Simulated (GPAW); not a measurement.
**TiO2 (Anatase, I4_1/amd): the Ti K absorption edge**

Aim: the dependence of the Ti K near-edge features of TiO2 (Anatase, I4_1/amd) on volume.

Calculated with GPAW 26.7.0; X-ray absorption from dipole matrix elements to empty bands, plane-wave PAW revPBE.

### 1. Starting point

Symmetry: I4_1/amd, No. 141, tetragonal system. The conventional cell has a = 3.784 Å, b = 3.784 Å, c = 9.515 Å, α = 90.00°, β = 90.00°, γ = 90.00°. Nearest to Ti lie 6 O at 1.93 to 1.98 Å. O has 3 Ti at 1.93 to 1.98 Å nearest. Farther neighbours and most contacts between anions are not listed.

### 2. The field without a hole

The ground state comes first: it tells whether the system has a gap, which decides how the excited electron is treated.

File scf.py:

```python
import numpy as np
from ase import Atoms
from ase.parallel import parprint, paropen
from gpaw import GPAW, PW, FermiDirac, Mixer, MixerDif, setup_paths
from gpaw.test import gen
setup_paths.insert(0, '.')
gen('Ti', name='nch1s', xcname='revPBE', corehole=(1, 0, 0), write_xml=True)
from gpaw.mpi import world
world.barrier()

atoms = Atoms('Ti2O4',
    cell=[[-1.8921, 1.8921, 4.7573],
     [1.8921, -1.8921, 4.7573],
     [1.8921, 1.8921, -4.7573]],
    scaled_positions=[[0.75, 0.25, 0.5],
     [0, 0, 0],
     [0.7919, 0.7919, 0],
     [0.5419, 0.0419, 0.5],
     [0.9581, 0.4581, 0.5],
     [0.2081, 0.2081, 0]],
    pbc=True)
atoms.calc = calc = GPAW(legacy_gpaw=True, mode=PW(500, force_complex_dtype=True), xc='revPBE', setups={0: 'nch1s'},
    kpts={'size': (9, 9, 9), 'gamma': True}, occupations=FermiDirac(0.05),
    charge=0, mixer=Mixer(0.1, 5, 50), maxiter=150,
    convergence={'density': 0.0001, 'eigenstates': 1e-6}, txt='scf.txt')
energy = atoms.get_potential_energy() + calc.get_reference_energy()
ef = calc.get_fermi_level()
out = dict(energy=energy, fermi=ef, forces=atoms.get_forces().tolist())
parprint(f'all-electron energy {energy:.4f} eV, Fermi level {ef:.4f} eV')
ev = np.array([[calc.get_eigenvalues(k, s) for k in range(len(calc.get_ibz_k_points()))] for s in range(calc.get_number_of_spins())])
out['homo'], out['lumo'], out['counts'] = ev[ev < ef].max(), ev[ev > ef].min(), sorted(set((ev < ef).sum((0, 2)).tolist()))
out['filled'] = (ev[:, 0] < ef).sum(1).tolist()
import json
with paropen('out.json', 'w') as f:
    json.dump(out, f)
```

The run is started by

```
$ OMP_NUM_THREADS=1 mpirun -n 4 gpaw python scf.py
```

Numbers of over 12 decimals in the logs are rounded to 6 here.

What it wrote:

```text
Input parameters:
  convergence: {density: 0.0001,
                eigenstates: 1e-06}
  kpts: {gamma: True,
         size: (9, 9, 9)}
  maxiter: 150
  mixer: {backend: pulay,
          beta: 0.1,
          method: separate,
          nmaxold: 5,
          weight: 50}
  mode: {ecut: 500.0,
         force_complex_dtype: True,
         name: pw}
  occupations: {fixmagmom: False,
                name: fermi-dirac,
                width: 0.05}
  setups: {0: nch1s}
  xc: revPBE

Initialize ...

[... PAW data sets ...]

Reference energy: -54624.750873  # eV

Spin-paired calculation

[... convergence settings ...]
Symmetries present (total): 8
  [... symmetry matrices ...]

729 k-points: 9 x 9 x 9 Monkhorst-Pack grid
75 k-points in the irreducible part of the Brillouin zone
       k-points in crystal coordinates                weights
   0:     0.00000000    0.00000000    0.00000000          1/729
   1:     0.11111111   -0.11111111    0.00000000          4/729
   2:     0.11111111   -0.11111111    0.11111111          4/729
   3:     0.11111111    0.00000000    0.00000000          8/729
   4:     0.11111111    0.11111111   -0.11111111          2/729
   5:     0.22222222   -0.22222222    0.00000000          4/729
   6:     0.22222222   -0.22222222    0.11111111          8/729
   7:     0.22222222   -0.22222222    0.22222222          4/729
   8:     0.22222222   -0.11111111    0.00000000         16/729
   9:     0.22222222   -0.11111111    0.11111111          8/729
          ...
  74:     0.44444444    0.44444444    0.44444444          8/729

Wave functions: Plane wave expansion
  Cutoff energy: 500.000 eV
  Number of coefficients (min, max): 1693, 1758
  Pulay-stress correction: 0.000000 eV/Ang^3 (de/decut=0.000000)
  Using FFTW library
  Wavefunction extrapolation:
    Improved wavefunction reuse through dual PAW basis

Occupation numbers: Fermi-Dirac:
  width: 0.0500  # eV

Eigensolver
   Davidson(niter=2)

Densities:
  Coarse grid: 30*30*30 grid
  Fine grid: 60*60*60 grid
  Total Charge: 0.000000

Density mixing:
  Method: separate
  Backend: pulay
  Linear mixing parameter: 0.1
  old densities: 5
  Width of damping distribution: 1.1
  Damping of long wavelength oscillations: 50

[... Hamiltonian set-up ...]
Number of atoms: 6
Number of atomic orbitals: 42
Number of bands in calculation: 33
Number of valence electrons: 48
Bands to converge: occupied

... initialized

Initializing position-dependent things.

Density initialized from atomic densities
Creating initial wave functions:
  33 bands from LCAO basis set

       O

         O

         Ti

       O O

       Ti

Atomic positions and initial magnetic moments

Positions:
   0 Ti     0.000000    1.892100    2.378650    ( 0.0000,  0.0000,  0.0000)
   1 Ti     0.000000    0.000000    0.000000    ( 0.0000,  0.0000,  0.0000)
   2 O     -0.000000    0.000000    7.534612    ( 0.0000,  0.0000,  0.0000)
   3 O      0.000000    1.892100    0.398662    ( 0.0000,  0.0000,  0.0000)
   4 O      0.000000    1.892100    4.358638    ( 0.0000,  0.0000,  0.0000)
   5 O      0.000000   -0.000000    1.979988    ( 0.0000,  0.0000,  0.0000)

Unit cell:
           periodic     x           y           z      points  spacing
  1. axis:    yes   -1.892100    1.892100    4.757300    30     0.1172
  2. axis:    yes    1.892100   -1.892100    4.757300    30     0.1172
  3. axis:    yes    1.892100    1.892100   -4.757300    30     0.0892

  Lengths:   5.458204   5.458204   5.458204
  Angles:  139.434593 139.434593  58.712803

Effective grid spacing dv^(1/3) = 0.1361

iter:   1   -57.178090
iter:   2   -51.948196   -0.93  -0.90
iter:   3   -48.537576   -0.08  -1.02
iter:   4   -48.534276   -1.31  -1.41
iter:   5   -49.097053   -1.74  -1.37
iter:   6   -48.475085   -1.06  -1.47
iter:   7   -48.474694   -2.03  -2.26
iter:   8   -48.535730   -1.71  -2.23
iter:   9   -48.472482   -2.79  -2.05
iter:  10   -48.476686   -3.61  -2.67
iter:  11   -48.477274c  -2.74  -2.59
iter:  12   -48.472508c  -3.85  -2.62
iter:  13   -48.472506c  -4.97  -3.76
iter:  14   -48.472509c  -5.94  -3.96
iter:  15   -48.472512c  -6.52c -4.05c

Converged after 15 iterations.

Dipole moment: (-6.377263, 6.377263, 0.000000) |e|*Ang

Energy contributions relative to reference atoms: (reference = -54624.750873)

Kinetic:        +53.174258
Potential:      -60.068431
External:        +0.000000
XC:             -42.065001
Entropy (-ST):   -0.000000
Local:           +0.486661
SIC:             +0.000000
--------------------------
Free energy:    -48.472512
Extrapolated:   -48.472512

Showing only first 2 kpts
 Kpt  Band  Eigenvalues  Occupancy
  0    22      3.79620    2.00000
  0    23      3.79628    2.00000
  0    24      6.41492    0.00000
  0    25      7.14762    0.00000

  1    22      3.52678    2.00000
  1    23      3.93875    2.00000
  1    24      6.91649    0.00000
  1    25      7.22102    0.00000

Fermi level: 5.37636

Gap: 2.157 eV
Transition (v -> c):
  (s=0, k=34, n=23, [0.44, -0.44, 0.00]) -> (s=0, k=0, n=24, [0.00, 0.00, 0.00])
Direct/indirect transitions are different
Direct gap: 2.494 eV
Transition at: (s=0, k=13, n=23, [0.22, 0.22, -0.22])

Forces in eV/Ang:
  0 Ti    0.00000    0.00000   -0.00000
  1 Ti    0.00000    0.00000    0.00000
  2 O     0.00000    0.00000   -0.19836
  3 O     0.00000    0.00000   -0.19832
  4 O     0.00000    0.00000    0.19832
  5 O     0.00000    0.00000    0.19836
Scalar-relativistic atomic revPBE calculation for Ti (Titanium, Z=22)
Core hole in 1s state (1s occupation: 2.0)
600 radial gridpoints.
|------------------------------------------------|
|------------------------------------------------|
[... the atom generator's iteration count ...]

Energy contributions:
-------------------------
Kinetic:     +860.642152
XC:           -42.048001
Potential:  -1672.187647
-------------------------
Total:       -853.593496

state      eigenvalue         ekin         rmax
-----------------------------------------------
1s^2.0 :  -178.904917   236.199659        0.046
2s^2.0 :   -19.733477    40.939505        0.269
2p^6.0 :   -16.325094    39.669544        0.220
3s^2.0 :    -2.303672     8.366651        0.870
3p^6.0 :    -1.428688     7.101600        0.902
3d^2.0 :    -0.154679     3.683593        0.982
4s^2.0 :    -0.162691     0.818235        2.941
4p^0.0 :    -0.053464     0.424602        3.807
-----------------------------------------------
(units: Bohr and Hartree)

Generating PAW setup
Kinetic energy of the core from tauc = 796.654959
Cutoffs:
rc(s)=2.400
rc(p)=2.000
rc(d)=2.000
rc(vbar)=1.800
rc(comp)=2.300
rc(nct)=2.400

Kinetic energy of the core states: 792.295593
Charge: 0.0
Core electrons: 10.0
Valence electrons: 12.0
Pseudo-core charge: 0.000001
Shape function alpha=1.890
Pseudo-electron charge 6.352290
state    eigenvalue         norm
--------------------------------
3s(2) :    -2.303672     0.295183
4s(2) :    -0.162691     0.992363
3p(6) :    -1.428688     0.433633
4p(0) :    -0.053464     0.982847
3d(2) :    -0.154679     0.587700
*d    :     0.845321
--------------------------------

Diagonalizing with gridspacing h=0.050

state   all-electron     PAW
-------------------------------
3s:      -2.303672    -2.303971
3p:      -1.428688    -1.429382
3d:      -0.154679    -0.155181
*f:                    0.060914
-------------------------------
all-electron energy -54673.2234 eV, Fermi level 5.3764 eV
```

The job ended after 40 s (4 MPI ranks of Arm Neoverse V2, shared host; peak memory 0.26 GiB).

The mesh shows a gap of 2.16 eV, so the hole is first treated in a charged cell, without the excited electron.

### 3. Supercell without a hole, the energy reference

The photon energy needs a difference of total energies, so the cell and mesh of the coming hole run are first run without a hole.

scf.py: that of step 2 with these lines changed.

```diff
@@ -10,15 +10,21 @@
 
-atoms = Atoms('Ti2O4',
-    cell=[[-1.8921, 1.8921, 4.7573],
-     [1.8921, -1.8921, 4.7573],
-     [1.8921, 1.8921, -4.7573]],
-    scaled_positions=[[0.75, 0.25, 0.5],
+atoms = Atoms('Ti4O8',
+    cell=[[3.7842, -3.7842, 0],
+     [3.7842, 3.7842, 0],
+     [-1.8921, 1.8921, 4.7573]],
+    scaled_positions=[[0, 0.25, 0.5],
+     [0.5, 0.75, 0.5],
      [0, 0, 0],
-     [0.7919, 0.7919, 0],
-     [0.5419, 0.0419, 0.5],
-     [0.9581, 0.4581, 0.5],
-     [0.2081, 0.2081, 0]],
+     [0.5, 0.5, 0],
+     [0.7919, 0, 0.5838],
+     [0.2919, 0.5, 0.5838],
+     [0.7919, 0.25, 0.0838],
+     [0.2919, 0.75, 0.0838],
+     [0.2081, 0.25, 0.9162],
+     [0.7081, 0.75, 0.9162],
+     [0.2081, 0, 0.4162],
+     [0.7081, 0.5, 0.4162]],
     pbc=True)
 atoms.calc = calc = GPAW(legacy_gpaw=True, mode=PW(500, force_complex_dtype=True), xc='revPBE', setups={0: 'nch1s'},
-    kpts={'size': (9, 9, 9), 'gamma': True}, occupations=FermiDirac(0.05),
+    kpts={'size': (4, 3, 4), 'gamma': True}, occupations=FermiDirac(0.02),
     charge=0, mixer=Mixer(0.1, 5, 50), maxiter=150,
```

What it wrote:

```text
Input parameters:
  convergence: {density: 0.0001,
                eigenstates: 1e-06}
  kpts: {gamma: True,
         size: (4, 3, 4)}
  maxiter: 150
  mixer: {backend: pulay,
          beta: 0.1,
          method: separate,
          nmaxold: 5,
          weight: 50}
  mode: {ecut: 500.0,
         force_complex_dtype: True,
         name: pw}
  occupations: {fixmagmom: False,
                name: fermi-dirac,
[...]
4s(2) :    -0.162691     0.992363
3p(6) :    -1.428688     0.433633
4p(0) :    -0.053464     0.982847
3d(2) :    -0.154679     0.587700
*d    :     0.845321
--------------------------------

Diagonalizing with gridspacing h=0.050

state   all-electron     PAW
-------------------------------
3s:      -2.303672    -2.303971
3p:      -1.428688    -1.429382
3d:      -0.154679    -0.155181
*f:                    0.060914
-------------------------------
all-electron energy -109346.4533 eV, Fermi level 4.8948 eV
[key lines of the parts left out:]
Converged after 21 iterations.
Dipole moment: (-0.000009, -0.000009, 0.000000) |e|*Ang
Free energy:    -96.952034
Fermi level: 4.89480
```

The job ended after 38 s (4 MPI ranks; peak memory 0.27 GiB).

Reference energy: -109346.453 eV with the cores included.

[end of part 1 of 4]

[Banner, clock and machine lines of the logs are left out without a mark of their own.]

[Logs are printed without paths, hosts, clocks, repeated set-up lines and the standing remarks that a program may print on its own settings, such as how far it seeks lower states.]

[Hosts, paths, dates, database ids (printed as entryN), source tags and the programs' standing remarks are cut or masked in the printed files.]

[Lists of maxima count a maximum above −3 eV only where it reaches 4 % of the highest in the window and stands out from its surroundings by 2 % of it (1.5 % where it reaches 55 %); shoulders and weaker maxima are passed over, and of the rest the first, up to two pre-edge ones and the few strongest are named.]
